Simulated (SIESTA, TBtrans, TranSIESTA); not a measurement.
## Transport through 11 atomic layers of GaP(001), P-terminated, between Pt(100) leads (relaxed at zero bias, lead layers held)

Which level of theory is enough for the transmission of 11 atomic layers of GaP(001), P-terminated, between Pt(100) leads (relaxed at zero bias, lead layers held)? The current runs along the third cell vector; the first and last atoms are layers of the leads.

Calculated with SIESTA 5.4.2, TranSIESTA 5.4.2 and TBtrans 5.4.2; PBE, numerical atomic orbitals (DZP), PseudoDojo norm-conserving files converted to PSML; other levels are named step by step, in the first sound run; inputs show where later runs differ.

Most raw output is cut from this account.

### 1. The starting structure

The cell holds 37 atoms: 26 Pt, 6 P and 5 Ga. Its edges and angles: a = 3.970 Å, b = 3.970 Å, c = 40.432 Å, α = 90.0°, β = 90.0°, γ = 90.0°. Regions: left electrode layer, 8 atoms (8 Pt); scattering region, 21 atoms (10 Pt, 6 P and 5 Ga); right electrode layer, 8 atoms (8 Pt). The structure's axis is c.

### 2. Relaxing the channel

The cell was put together by a script, and a conductance hangs on how the channel binds, so the channel relaxes first, in a cell of fixed length. The input lists the atoms that are held; the electrode layers are among them, since they must match the electrode run.

File RELAX.fdf:

```
SystemLabel RELAX
NumberOfAtoms 37
NumberOfSpecies 3
%block ChemicalSpeciesLabel
  1 78 Pt
  2 15 P
  3 31 Ga
%endblock ChemicalSpeciesLabel
LatticeConstant 1.0 Ang
%block LatticeVectors
  3.970000 0.000000 0.000000
  0.000000 3.970000 0.000000
  0.000000 0.000000 40.432414
%endblock LatticeVectors
AtomicCoordinatesFormat Ang
%block AtomicCoordinatesAndAtomicSpecies
  0.000000 0.000000 0.992500 1
  1.985000 1.985000 0.992500 1
  1.985000 0.000000 2.977500 1
  0.000000 1.985000 2.977500 1
  0.000000 0.000000 4.962500 1
  1.985000 1.985000 4.962500 1
  1.985000 0.000000 6.947500 1
  0.000000 1.985000 6.947500 1
  0.000000 0.000000 8.932500 1
  1.985000 1.985000 8.932500 1
  1.985000 0.000000 10.917500 1
  0.000000 1.985000 10.917500 1
  0.000000 0.000000 12.453688 2
  1.985000 0.000000 13.807692 3
  1.985000 1.985000 15.161696 2
  0.000000 1.985000 16.515700 3
  0.000000 0.000000 17.869703 2
  1.985000 0.000000 19.223707 3
  1.985000 1.985000 20.577711 2
  0.000000 1.985000 21.931715 3
  0.000000 0.000000 23.285718 2
  1.985000 0.000000 24.639722 3
  1.985000 1.985000 25.993726 2
  1.985000 0.000000 27.529914 1
  0.000000 1.985000 27.529914 1
  0.000000 0.000000 29.514914 1
  1.985000 1.985000 29.514914 1
  1.985000 0.000000 31.499914 1
  0.000000 1.985000 31.499914 1
  0.000000 0.000000 33.484914 1
  1.985000 1.985000 33.484914 1
  1.985000 0.000000 35.469914 1
  0.000000 1.985000 35.469914 1
  0.000000 0.000000 37.454914 1
  1.985000 1.985000 37.454914 1
  1.985000 0.000000 39.439914 1
  0.000000 1.985000 39.439914 1
%endblock AtomicCoordinatesAndAtomicSpecies
XC.Functional GGA
XC.Authors PBE
PAO.BasisSize DZP
PAO.EnergyShift 0.01 Ry
PAO.SplitNorm 0.15
Mesh.Cutoff 250 Ry
ElectronicTemperature 800 K
Spin non-polarized
MaxSCFIterations 70
SCF.MustConverge true
SCF.DM.Tolerance 0.001
SCF.H.Tolerance 0.01 eV
SCF.Mixer.Method Pulay
SCF.Mixer.Weight 0.05
SCF.Mixer.History 10
WriteMullikenPop 1
%block kgrid.MonkhorstPack
  5 0 0 0.0
  0 5 0 0.0
  0 0 1 0.0
%endblock kgrid.MonkhorstPack
MD.TypeOfRun Broyden
MD.Steps 16
MD.MaxForceTol 0.08 eV/Ang
MD.MaxDispl 0.15 Ang
Geometry.Must.Converge false
WriteForces true
WriteMDXmol true
%block Geometry.Constraints
  atom [1 -- 8]
  atom [30 -- 37]
%endblock Geometry.Constraints
```

Run with:

```
> OMP_NUM_THREADS=1 mpirun -n 8 siesta RELAX.fdf > relax.out
```

It took 7 min on 8 MPI ranks of Arm Neoverse V2, shared host; peak memory 1.9 GiB.

Relaxation path:

```tsv
step	energy less that of the first step (eV)
1	0.0000
2	-0.2229
3	-0.4378
4	-0.4469
```

The atoms that moved most (Å):

```tsv
atom	dx	dy	dz	length
Pt25	0.000	0.000	-0.125	0.125
Pt12	0.000	0.000	0.122	0.122
P13	0.000	0.000	-0.102	0.102
P23	0.000	0.000	0.102	0.102
Pt26	0.000	0.000	0.042	0.042
Pt10	0.000	0.000	-0.038	0.038
Pt9	0.000	0.000	0.029	0.029
Pt29	0.000	0.000	0.026	0.026
```

Final coordinates:

```cif
data_structure
_symmetry_space_group_name_H-M 'P 1'
_symmetry_Int_Tables_number 1
_cell_length_a 3.9700
_cell_length_b 3.9700
_cell_length_c 40.4324
_cell_angle_alpha 90.000
_cell_angle_beta 90.000
_cell_angle_gamma 90.000
_cell_volume 637.25
loop_
_atom_site_label
_atom_site_type_symbol
_atom_site_fract_x
_atom_site_fract_y
_atom_site_fract_z
_atom_site_occupancy
Pt1 Pt 0.00000 0.00000 0.02455 1
Pt2 Pt 0.50000 0.50000 0.02455 1
Pt3 Pt 0.50000 0.00000 0.07364 1
Pt4 Pt 0.00000 0.50000 0.07364 1
Pt5 Pt 0.00000 0.00000 0.12274 1
Pt6 Pt 0.50000 0.50000 0.12274 1
Pt7 Pt 0.50000 0.00000 0.17183 1
Pt8 Pt 0.00000 0.50000 0.17183 1
Pt9 Pt 0.00000 0.00000 0.22163 1
Pt10 Pt 0.50000 0.50000 0.22000 1
Pt11 Pt 0.50000 0.00000 0.27058 1
Pt12 Pt 0.00000 0.50000 0.27304 1
P13 P 0.00000 0.00000 0.30548 1
Ga14 Ga 0.50000 0.00000 0.34171 1
P15 P 0.50000 0.50000 0.37478 1
Ga16 Ga 0.00000 0.50000 0.40840 1
P17 P 0.00000 0.00000 0.44194 1
Ga18 Ga 0.50000 0.00000 0.47546 1
P19 P 0.50000 0.50000 0.50897 1
Ga20 Ga 0.00000 0.50000 0.54251 1
P21 P 0.00000 0.00000 0.57612 1
Ga22 Ga 0.50000 0.00000 0.60919 1
P23 P 0.50000 0.50000 0.64542 1
Pt24 Pt 0.50000 0.00000 0.68028 1
Pt25 Pt 0.00000 0.50000 0.67780 1
Pt26 Pt 0.00000 0.00000 0.73102 1
Pt27 Pt 0.50000 0.50000 0.72943 1
Pt28 Pt 0.50000 0.00000 0.77909 1
Pt29 Pt 0.00000 0.50000 0.77972 1
Pt30 Pt 0.00000 0.00000 0.82817 1
Pt31 Pt 0.50000 0.50000 0.82817 1
Pt32 Pt 0.50000 0.00000 0.87726 1
Pt33 Pt 0.00000 0.50000 0.87726 1
Pt34 Pt 0.00000 0.00000 0.92636 1
Pt35 Pt 0.50000 0.50000 0.92636 1
Pt36 Pt 0.50000 0.00000 0.97545 1
Pt37 Pt 0.00000 0.50000 0.97545 1
```

This step gave:

* free energy: -103898.5619 eV
* Fermi energy: -2.606 eV
* orbitals: 662
* largest force component on a free atom: 0.06617 eV/Å
* geometry steps: 5

The path lists 4 of the run's 5 geometries; the energy of the last one is missing from the table. From the first geometry to the last the energy changes by -0.450 eV.

### 3. One principal layer of the lead

This step: PBE, numerical atomic orbitals (DZP), PseudoDojo norm-conserving files converted to PSML; periodic bulk run (SIESTA 5.4.2).

System of this step: principal layer of the lead. The structure is cubic, space group Fm-3m (No. 225). The conventional cell has a = 3.970 Å, b = 3.970 Å, c = 3.970 Å, α = 90.00°, β = 90.00°, γ = 90.00°. Nearest to Pt lie 12 Pt at 2.81 Å.

The half-infinite leads enter through self-energies, which come from the Hamiltonian of one bulk principal layer. This run also gives the lead's Fermi level, to which the junction is matched.

File ELEC.fdf:

```
SystemLabel ELEC
NumberOfAtoms 8
NumberOfSpecies 3
%block ChemicalSpeciesLabel
  1 78 Pt
  2 15 P
  3 31 Ga
%endblock ChemicalSpeciesLabel
LatticeConstant 1.0 Ang
%block LatticeVectors
  3.970000 0.000000 0.000000
  0.000000 3.970000 0.000000
  0.000000 0.000000 7.940000
%endblock LatticeVectors
AtomicCoordinatesFormat Ang
%block AtomicCoordinatesAndAtomicSpecies
  0.000000 0.000000 0.992500 1
  1.985000 1.985000 0.992500 1
  1.985000 0.000000 2.977500 1
  0.000000 1.985000 2.977500 1
  0.000000 0.000000 4.962500 1
  1.985000 1.985000 4.962500 1
  1.985000 0.000000 6.947500 1
  0.000000 1.985000 6.947500 1
%endblock AtomicCoordinatesAndAtomicSpecies
XC.Functional GGA
XC.Authors PBE
PAO.BasisSize DZP
PAO.EnergyShift 0.01 Ry
PAO.SplitNorm 0.15
Mesh.Cutoff 300 Ry
ElectronicTemperature 300 K
Spin non-polarized
MaxSCFIterations 200
SCF.MustConverge true
SCF.DM.Tolerance 0.0001
SCF.H.Tolerance 0.001 eV
SCF.Mixer.Method Pulay
SCF.Mixer.Weight 0.05
SCF.Mixer.History 10
WriteMullikenPop 1
%block kgrid.MonkhorstPack
  8 0 0 0.0
  0 8 0 0.0
  0 0 12 0.0
%endblock kgrid.MonkhorstPack
Diag.ParallelOverK true
TS.HS.Save true
TS.DE.Save true
```

Run with:

```
> OMP_NUM_THREADS=1 mpirun -n 8 siesta ELEC.fdf > dzp.lead.out
```

Wall time 12 s (8 MPI ranks); peak memory 1.6 GiB.

Numbers from this step:

```yaml
free_energy: -28419.9113 eV
fermi_energy: -2.060 eV
orbitals: 152
largest_coupling_past_the_next_principal_layer: 0 eV
```

SIESTA lists orbital radii in bohr. The longest on the lead's atoms, 6.39 bohr, is 3.38 Å, so two such orbitals overlap up to 6.77 Å; the nearest atoms of layers two apart are 10.12 Å apart. The projectors of the pseudopotentials let the Hamiltonian reach a little farther than the overlap.

The open system couples each principal layer to its neighbours alone. The stored Hamiltonian has no element past the next layer.

### 4. Self-consistent junction, 0 V

This step: PBE, numerical atomic orbitals (DZP), PseudoDojo norm-conserving files converted to PSML; open system by non-equilibrium Green functions (TranSIESTA 5.4.2).

System of this step: 11 atomic layers of GaP(001), P-terminated, between Pt(100) leads as built, then relaxed. The cell holds 37 atoms: 26 Pt, 6 P and 5 Ga. Its edges and angles: a = 3.970 Å, b = 3.970 Å, c = 40.432 Å, α = 90.0°, β = 90.0°, γ = 90.0°. Regions: left electrode layer, 8 atoms (8 Pt); scattering region, 21 atoms (10 Pt, 6 P and 5 Ga); right electrode layer, 8 atoms (8 Pt). The structure's axis is c.

Now the junction itself. A periodic cycle gives a start, then the density is found from Green functions with open boundaries, summed on a complex contour that starts below the deepest valence shell.

File DEV.fdf:

```
SystemLabel DEV
NumberOfAtoms 37
NumberOfSpecies 3
%block ChemicalSpeciesLabel
  1 78 Pt
  2 15 P
  3 31 Ga
%endblock ChemicalSpeciesLabel
LatticeConstant 1.0 Ang
%block LatticeVectors
  3.970000 0.000000 0.000000
  0.000000 3.970000 0.000000
  0.000000 0.000000 40.432414
%endblock LatticeVectors
AtomicCoordinatesFormat Ang
%block AtomicCoordinatesAndAtomicSpecies
  0.000000 0.000000 0.992500 1
  1.985000 1.985000 0.992500 1
  1.985000 0.000000 2.977500 1
  0.000000 1.985000 2.977500 1
  0.000000 0.000000 4.962500 1
  1.985000 1.985000 4.962500 1
  1.985000 0.000000 6.947500 1
  0.000000 1.985000 6.947500 1
  -0.000000 -0.000000 8.961182 1
  1.985000 1.985000 8.894985 1
  1.985000 0.000000 10.940176 1
  -0.000000 1.985000 11.039681 1
  0.000000 0.000000 12.351286 2
  1.985000 0.000000 13.816016 3
  1.985000 1.985000 15.153333 2
  -0.000000 1.985000 16.512399 3
  0.000000 0.000000 17.868781 2
  1.985000 0.000000 19.223939 3
  1.985000 1.985000 20.578795 2
  -0.000000 1.985000 21.935065 3
  0.000000 0.000000 23.294029 2
  1.985000 0.000000 24.631170 3
  1.985000 1.985000 26.095840 2
  1.985000 0.000000 27.505526 1
  0.000000 1.985000 27.405256 1
  -0.000000 0.000000 29.557080 1
  1.985000 1.985000 29.492684 1
  1.985000 0.000000 31.500438 1
  0.000000 1.985000 31.525803 1
  0.000000 0.000000 33.484914 1
  1.985000 1.985000 33.484914 1
  1.985000 0.000000 35.469914 1
  0.000000 1.985000 35.469914 1
  0.000000 0.000000 37.454914 1
  1.985000 1.985000 37.454914 1
  1.985000 0.000000 39.439914 1
  0.000000 1.985000 39.439914 1
%endblock AtomicCoordinatesAndAtomicSpecies
XC.Functional GGA
XC.Authors PBE
PAO.BasisSize DZP
PAO.EnergyShift 0.01 Ry
PAO.SplitNorm 0.15
Mesh.Cutoff 300 Ry
ElectronicTemperature 300 K
Spin non-polarized
MaxSCFIterations 200
SCF.MustConverge true
SCF.DM.Tolerance 0.002
SCF.H.Tolerance 0.03 eV
TS.SCF.DM.Tolerance 0.0001
TS.SCF.H.Tolerance 2.205e-04 Ry
SCF.Mixer.Method Pulay
SCF.Mixer.Weight 0.05
SCF.Mixer.History 10
WriteMullikenPop 1
%block kgrid.MonkhorstPack
  8 0 0 0.0
  0 8 0 0.0
  0 0 2 0.0
%endblock kgrid.MonkhorstPack
%block TS.Elecs
  Left
  Right
%endblock TS.Elecs
%block TS.Elec.Left
  HS ELEC.TSHS
  DM-init bulk
  chemical-potential Left
  semi-inf-direction -A3
  electrode-position 1
  bulk true
  Eta 0.0001 eV
  Out-of-core false
  tbt.Out-of-core false
%endblock TS.Elec.Left
%block TS.Elec.Right
  HS ELEC.TSHS
  DM-init bulk
  chemical-potential Right
  semi-inf-direction +A3
  electrode-position end -1
  bulk true
  Eta 0.0001 eV
  Out-of-core false
  tbt.Out-of-core false
%endblock TS.Elec.Right
%block TS.ChemPots
  Left
  Right
%endblock TS.ChemPots
%block TS.ChemPot.Left
  mu V/2
  contour.eq
    begin
      C-Left
      T-Left
    end
%endblock TS.ChemPot.Left
%block TS.Contour.C-Left
  part circle
  from -120.0 eV + V/2 to -10 kT + V/2
  points 40
  method g-legendre
%endblock TS.Contour.C-Left
%block TS.Contour.T-Left
  part tail
  from prev to inf
  points 10
  method g-fermi
%endblock TS.Contour.T-Left
%block TS.ChemPot.Right
  mu -V/2
  contour.eq
    begin
      C-Right
      T-Right
    end
%endblock TS.ChemPot.Right
%block TS.Contour.C-Right
  part circle
  from -120.0 eV - V/2 to -10 kT - V/2
  points 40
  method g-legendre
%endblock TS.Contour.C-Right
%block TS.Contour.T-Right
  part tail
  from prev to inf
  points 10
  method g-fermi
%endblock TS.Contour.T-Right
TS.Elecs.Neglect.Principal true
TS.Contours.Eq.Pole 2.5 eV
%block TS.Contours.nEq
  neq
%endblock TS.Contours.nEq
%block TS.Contour.nEq.neq
  part line
  from -|V|/2 - 5 kT to |V|/2 + 5 kT
  delta 0.02 eV
  method mid-rule
%endblock TS.Contour.nEq.neq
Diag.ParallelOverK true
SaveElectrostaticPotential true
DM.UseSaveDM true
SolutionMethod transiesta
TS.Voltage 0 eV
TS.SCF.dQ.Converge false
TS.Contours.nEq.Eta 0.005 eV
```

Run with:

```
> OMP_NUM_THREADS=1 mpirun -n 8 siesta DEV.fdf > dzp.scf0.out
```

Run time: 24 min. Hardware: 8 MPI ranks; peak memory 2.6 GiB.

Numbers from this step:

```yaml
orbitals: 662
excess_charge_of_the_open_region: 0.00547 e
```

The open region is not held to a fixed charge; it ends 0.0055 electron over neutrality, which is small.

### 5. Transmission at zero bias

This step: PBE, numerical atomic orbitals (DZP), PseudoDojo norm-conserving files converted to PSML; open system by non-equilibrium Green functions (TBtrans 5.4.2).

T(E) comes from the Green function of the saved Hamiltonian with both leads attached, energy by energy.

File TBT.fdf:

```
TS.Voltage 0 eV
%block TBT.k
  14 0 0 0.0
  0 14 0 0.0
  0 0 1 0.0
%endblock TBT.k
%block TBT.Contour.line
  from -0.62 eV to 0.62 eV
  delta 0.04 eV
  method mid-rule
%endblock TBT.Contour.line
TBT.T.Bulk true
TBT.DOS.Gf true
TBT.T.Eig 0
TBT.Elecs.Eta 0.0001 eV
%include DEV.fdf
```

Run with:

```
> OMP_NUM_THREADS=1 mpirun -n 8 tbtrans TBT.fdf > dzp.tbt0.out
```

The job ended after 2.3 min (8 MPI ranks; peak memory 0.46 GiB).

This step gave:

| Item | Value |
| --- | --- |
| transmission at the Fermi level | 0.03000 |
| open channels of the lead | 4.118 |
| conductance | 0.03184 G₀ |
| conductance per area | 1.57e13 S/m² |

One spin. The transmission by energy, zero at the Fermi level:

```tsv
energy (eV)	transmission
-0.600	0.0154
-0.560	0.0155
-0.520	0.0167
-0.480	0.0160
-0.440	0.0163
-0.400	0.0174
-0.360	0.0186
-0.320	0.0196
-0.280	0.0212
-0.240	0.0241
-0.200	0.0257
-0.160	0.0298
-0.120	0.0341
-0.080	0.0301
-0.040	0.0289
0.000	0.0300
0.040	0.0326
0.080	0.0461
0.120	0.0413
0.160	0.0500
0.200	0.0476
0.240	0.0389
0.280	0.0394
0.320	0.0441
0.360	0.0500
0.400	0.0327
0.440	0.0273
0.480	0.0253
0.520	0.0244
0.560	0.0239
0.600	0.0249
```

At the mean Fermi level; k in fractions of b1, b2. Transmission by k, the first 40 of 100 rows:

```tsv
k1	k2	weight	t
-0.4286	0	0.0102	0.02945
-0.3571	0	0.0102	0.02793
-0.2857	0	0.0102	0.04409
-0.2143	0	0.0102	0.04164
-0.1429	0	0.0102	0.05189
-0.07143	0	0.0102	0.3196
0	0	0.005102	0.5819
0.5	0	0.005102	0.01916
-0.4286	0.07143	0.0102	0.04048
-0.3571	0.07143	0.0102	0.02354
-0.2857	0.07143	0.0102	0.07667
-0.2143	0.07143	0.0102	0.07662
-0.1429	0.07143	0.0102	0.004921
-0.07143	0.07143	0.0102	0.0533
0	0.07143	0.0102	0.2989
0.07143	0.07143	0.0102	0.0533
0.1429	0.07143	0.0102	0.004921
0.2143	0.07143	0.0102	0.07662
0.2857	0.07143	0.0102	0.07667
0.3571	0.07143	0.0102	0.02354
0.4286	0.07143	0.0102	0.04048
0.5	0.07143	0.0102	0.0758
-0.4286	0.1429	0.0102	0.001399
-0.3571	0.1429	0.0102	0.001206
-0.2857	0.1429	0.0102	0.005529
-0.2143	0.1429	0.0102	0.02488
-0.1429	0.1429	0.0102	0.03676
-0.07143	0.1429	0.0102	0.004965
0	0.1429	0.0102	0.04872
0.07143	0.1429	0.0102	0.004965
0.1429	0.1429	0.0102	0.03676
0.2143	0.1429	0.0102	0.02488
0.2857	0.1429	0.0102	0.005529
0.3571	0.1429	0.0102	0.001206
0.4286	0.1429	0.0102	0.001399
0.5	0.1429	0.0102	0.002888
-0.4286	0.2143	0.0102	6.75e-4
-0.3571	0.2143	0.0102	9.15e-4
-0.2857	0.2143	0.0102	0.01361
-0.2143	0.2143	0.0102	0.01296
```

Mulliken DOS an atom, one spin over height of the atomic layer and energy from the Fermi level.

Values in states/eV, 22 rows by 16 columns, each cell a mean:
```
0.20 0.18 0.13 0.07 0.05 0.03 0.02 0.02 0.02 0.03 0.05 0.07 0.13 0.18 0.19 0.16
0.21 0.18 0.13 0.07 0.05 0.03 0.02 0.02 0.02 0.03 0.06 0.07 0.13 0.18 0.20 0.15
0.25 0.20 0.14 0.08 0.06 0.03 0.02 0.02 0.02 0.03 0.06 0.09 0.14 0.20 0.22 0.16
0.38 0.24 0.20 0.14 0.07 0.03 0.02 0.02 0.02 0.03 0.07 0.14 0.20 0.24 0.28 0.31
0.36 0.26 0.20 0.14 0.07 0.03 0.03 0.02 0.03 0.04 0.07 0.14 0.20 0.27 0.33 0.35
0.51 0.33 0.24 0.14 0.08 0.04 0.03 0.02 0.03 0.04 0.08 0.14 0.23 0.33 0.45 0.47
0.49 0.32 0.21 0.13 0.07 0.04 0.03 0.02 0.03 0.04 0.07 0.13 0.20 0.32 0.48 0.54
0.59 0.34 0.21 0.14 0.08 0.04 0.03 0.02 0.03 0.04 0.08 0.14 0.20 0.33 0.58 0.72
0.69 0.36 0.19 0.14 0.08 0.03 0.03 0.02 0.03 0.03 0.08 0.13 0.19 0.36 0.60 0.88
0.71 0.42 0.18 0.14 0.08 0.04 0.03 0.02 0.03 0.04 0.08 0.14 0.18 0.44 0.66 0.97
0.74 0.44 0.16 0.14 0.08 0.03 0.03 0.02 0.03 0.03 0.08 0.13 0.16 0.39 0.67 0.96
0.83 0.40 0.15 0.13 0.07 0.03 0.03 0.01 0.03 0.03 0.07 0.13 0.16 0.41 0.76 1.10
0.95 0.56 0.17 0.15 0.08 0.03 0.03 0.01 0.03 0.03 0.08 0.14 0.17 0.56 0.87 1.25
0.99 0.60 0.17 0.15 0.09 0.03 0.03 0.02 0.03 0.03 0.09 0.15 0.16 0.55 0.91 1.32
0.99 0.54 0.16 0.15 0.08 0.03 0.03 0.01 0.02 0.03 0.08 0.14 0.15 0.50 0.88 1.27
0.96 0.53 0.15 0.13 0.07 0.02 0.02 0.01 0.02 0.02 0.07 0.13 0.15 0.51 0.86 1.11
0.95 0.52 0.14 0.13 0.06 0.02 0.02 0.01 0.02 0.02 0.06 0.12 0.14 0.50 0.84 1.01
0.92 0.51 0.14 0.11 0.06 0.02 0.02 0.01 0.02 0.02 0.06 0.11 0.14 0.49 0.81 0.88
0.86 0.45 0.13 0.10 0.05 0.01 0.02 0.01 0.02 0.01 0.05 0.10 0.13 0.42 0.76 0.77
0.84 0.41 0.13 0.10 0.05 0.01 0.02 0.01 0.02 0.01 0.05 0.10 0.13 0.39 0.77 0.74
0.88 0.43 0.13 0.09 0.05 0.01 0.02 0.01 0.02 0.01 0.05 0.09 0.13 0.42 0.83 0.81
0.95 0.51 0.13 0.10 0.05 0.01 0.02 0.01 0.02 0.01 0.04 0.09 0.13 0.46 0.85 0.82
```
Columns: height of the atomic layer (Å) from 8.93 to 31.5 (not evenly spaced); rows upwards: energy from the Fermi level (eV) from -0.6 to 0.6.

One spin. Open channels of the lead against energy, zero at the Fermi level:

energy (eV), open channels of the lead and a bar from the least value:
```
   -0.600       4.26 #######################
   -0.560       4.46 #########################
   -0.520       4.26 #######################
   -0.480       4.26 #######################
   -0.440       4.26 #######################
   -0.400       4.26 #######################
   -0.360       4.38 ########################
   -0.320       4.53 ##########################
   -0.280       4.67 ###########################
   -0.240       4.79 ############################
   -0.200       5.02 ##############################
   -0.160       4.99 ##############################
   -0.120       4.89 #############################
   -0.080       4.75 ############################
   -0.040       4.44 #########################
    0.000       4.12 ######################
    0.040       3.74 ###################
    0.080       3.53 #################
    0.120       3.07 #############
    0.160       2.80 ###########
    0.200       2.47 ########
    0.240       2.45 ########
    0.280       2.37 #######
    0.320       2.37 #######
    0.360       1.88 ###
    0.400       1.86 ##
    0.440       1.87 ###
    0.480       1.58 
    0.520       1.58 
    0.560       1.58 
    0.600       1.62
```

One spin; device region. Density of states, device against energy, zero at the Fermi level; read off at these points:

```tsv
energy (eV)	density of states, device (states/eV)
-0.600	7.95
-0.560	7.42
-0.520	7.28
-0.480	6.88
-0.440	6.87
-0.400	7.48
-0.360	8.08
-0.320	8.27
-0.280	8.68
-0.240	8.79
-0.200	9.04
-0.160	10.1
-0.120	9.21
-0.080	9.39
-0.040	8.13
0.000	7.36
0.040	7.24
0.080	7.46
0.120	7.06
0.160	6.46
0.200	6.12
0.240	5.51
0.280	4.88
0.320	5.44
0.360	4.11
0.400	3.93
0.440	3.81
0.480	2.54
0.520	2.52
0.560	2.45
0.600	2.45
```

The conductance is 0.0318 G0. By hand: With G0 = 2e²/h = 77.48 µS, G = 0.0318 × 77.48 µS = 2.47 µS, a resistance of 405 kΩ a cell. Per area that is a resistance of 0.0639 Ω µm². The largest transmission lies at normal incidence, 0.58.

### 6. Self-consistent junction, 0 V, case periodic cell

This step: PBE, numerical atomic orbitals (DZP), PseudoDojo norm-conserving files converted to PSML; periodic run of the junction (SIESTA 5.4.2).

Changed here: periodic cell. A periodic run needs no contour and no self-energies in its cycle; at zero bias it agrees with the open one where the leads screen well.

Edit DEV.fdf of step 4 so:

```diff
@@ -64,6 +64,4 @@
 SCF.MustConverge true
-SCF.DM.Tolerance 0.002
-SCF.H.Tolerance 0.03 eV
-TS.SCF.DM.Tolerance 0.0001
-TS.SCF.H.Tolerance 2.205e-04 Ry
+SCF.DM.Tolerance 0.0001
+SCF.H.Tolerance 0.001 eV
 SCF.Mixer.Method Pulay
@@ -161,5 +159,3 @@
 DM.UseSaveDM true
-SolutionMethod transiesta
-TS.Voltage 0 eV
-TS.SCF.dQ.Converge false
-TS.Contours.nEq.Eta 0.005 eV
+SolutionMethod diagon
+TS.HS.Save true
```

Run with:

```
> OMP_NUM_THREADS=1 mpirun -n 8 siesta DEV.fdf > periodic.scf0.out
```

The job ended after 7.8 min (8 MPI ranks; peak memory 2.6 GiB).

Counted from each run's Fermi level, the end layer's on-site energies lie 0.0068 eV from those of the bulk electrode, a small step on average.

(Part 1 of 2 ends here.)

[Logs are printed without paths, hosts, clocks, repeated set-up lines and the standing remarks that a program may print on its own settings, such as how far it seeks lower states.]

[Hosts, paths, dates, database ids (printed as entryN), source tags and the programs' standing remarks are cut or masked in the printed files.]
